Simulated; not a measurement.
# BePd3C (built on the sites of a database entry of CaPd3C), mode at Γ of 61.1i cm⁻¹, pattern of space group no. 6: energy from the parent against largest atomic shift, fitted and tested on a withheld row

System: BePd3C (built on the sites of a database entry of CaPd3C), mode at Γ of 61.1i cm⁻¹, pattern of space group no. 6, 1 Be, 3 Pd and 1 C in the cell. Cell as run: a = 4.021, b = 4.048, c = 4.048 Å, angles 85.8, 90.0, 90.0°, 5 atoms. From the study “BePd3C in Amm2, a phase reached by a soft mode: a soft mode frozen in”.

Method: DFT PBEsol, scalar-relativistic, plane waves, PAW. Settings shared by all rows: cutoff 420 eV, 10×10×10 k-mesh, Methfessel-Paxton occupations, smearing width 0.2 eV. How so shallow a well moves with the k mesh was not tested. Each path keeps the symmetry of its pattern, so a lower phase may lie along a pattern not tried. The starting cell was built on a prototype and not taken from a measurement, so the phase need not exist.

Computed values, one withheld:

| largest atomic shift (Å) | energy from the parent (meV/atom) |
| --- | --- |
| 0 | 0.00 |
| 0.04 | -0.04 |
| 0.08 | -0.15 |
| 0.14 | -0.35 |
| 0.22 | -0.34 |
| 0.32 | ? |
| 0.45 | 10.94 |

Q: Fit the rows given and predict the energy from the parent at largest atomic shift = 0.32 Å.

**Law.** Measured from the parent, where it is zero, the energy is expanded in even powers of the amplitude, as for a mode whose two signs are alike. In symbols, E = c2 u² + c4 u⁴ + c6 u⁶, with energy from the parent in meV/atom.

**Fit.** Least squares on 5 rows gives c2 = -25.3011, c4 = 373.327 and c6 = 90.891.

| largest atomic shift (Å) | computed | fit | computed − fit |
| --- | --- | --- | --- |
| 0.04 | -0.04 | -0.040 | 0.000 |
| 0.08 | -0.15 | -0.147 | -0.003 |
| 0.14 | -0.35 | -0.352 | 0.002 |
| 0.22 | -0.34 | -0.340 | 0.000 |
| 0.45 | 10.94 | 10.940 | 0.000 |

The quadratic term is negative, so the parent is unstable along this mode; the fit's minimum lies at u = 0.183 Å, 0.425 meV/atom down.

**Prediction.** At largest atomic shift = 0.32 Å the law predicts 1.421 meV/atom. The computed value is 1.45 meV/atom, 0.029 above the prediction. The row lies between fitted rows, so this is an interpolation. The miss is 17 times the rms residual of the fit, 0.002.

Wall times in the study that this comes from, which may hold more runs than are used here (PBEsol, BePd3C, cutoff 420 eV), all on 4 threads of Arm Neoverse V1, shared host:

| run | atoms | k-mesh | q-mesh | runs | wall time |
| --- | --- | --- | --- | --- | --- |
| SCF | 5 | 6×6×6 | – | 1 | 1.3 s |
| cell relaxation | 5 | 6×6×6 | – | 1 | 3.1 s |
| cell relaxation | 5 | 10×10×10 | – | 3 | 6.5 to 58 s each |
| cell relaxation | 5 | 12×12×12 | – | 4 | 6 s to 3.8 min each |
| DFPT phonons | 5 | 12×12×12 | – | 1 | 2 min |
| DFPT phonons | 5 | 12×12×12 | 4×4×4 | 1 | 61 min |
| SCF | 10 | 10×10×6 | – | 23 | 11 to 45 s each |
| cell relaxation | 10 | 10×10×6 | – | 3 | 2.8 to 15 min each |
| SCF | 5 | 12×12×12 | – | 26 | 2.6 to 38 s each |
| DFPT phonons | 5 | 10×10×10 | – | 2 | 2.9 to 5.4 min each |
| cell relaxation | 5 | 9×9×9 | – | 1 | 40 s |
| DFPT phonons | 5 | 9×9×9 | – | 1 | 2.2 min |
| SCF | 5 | 10×10×10 | – | 7 | 10 to 18 s each |

[Hosts, paths, dates, database ids (printed as entryN), source tags and the programs' standing remarks are cut or masked in the printed files.]
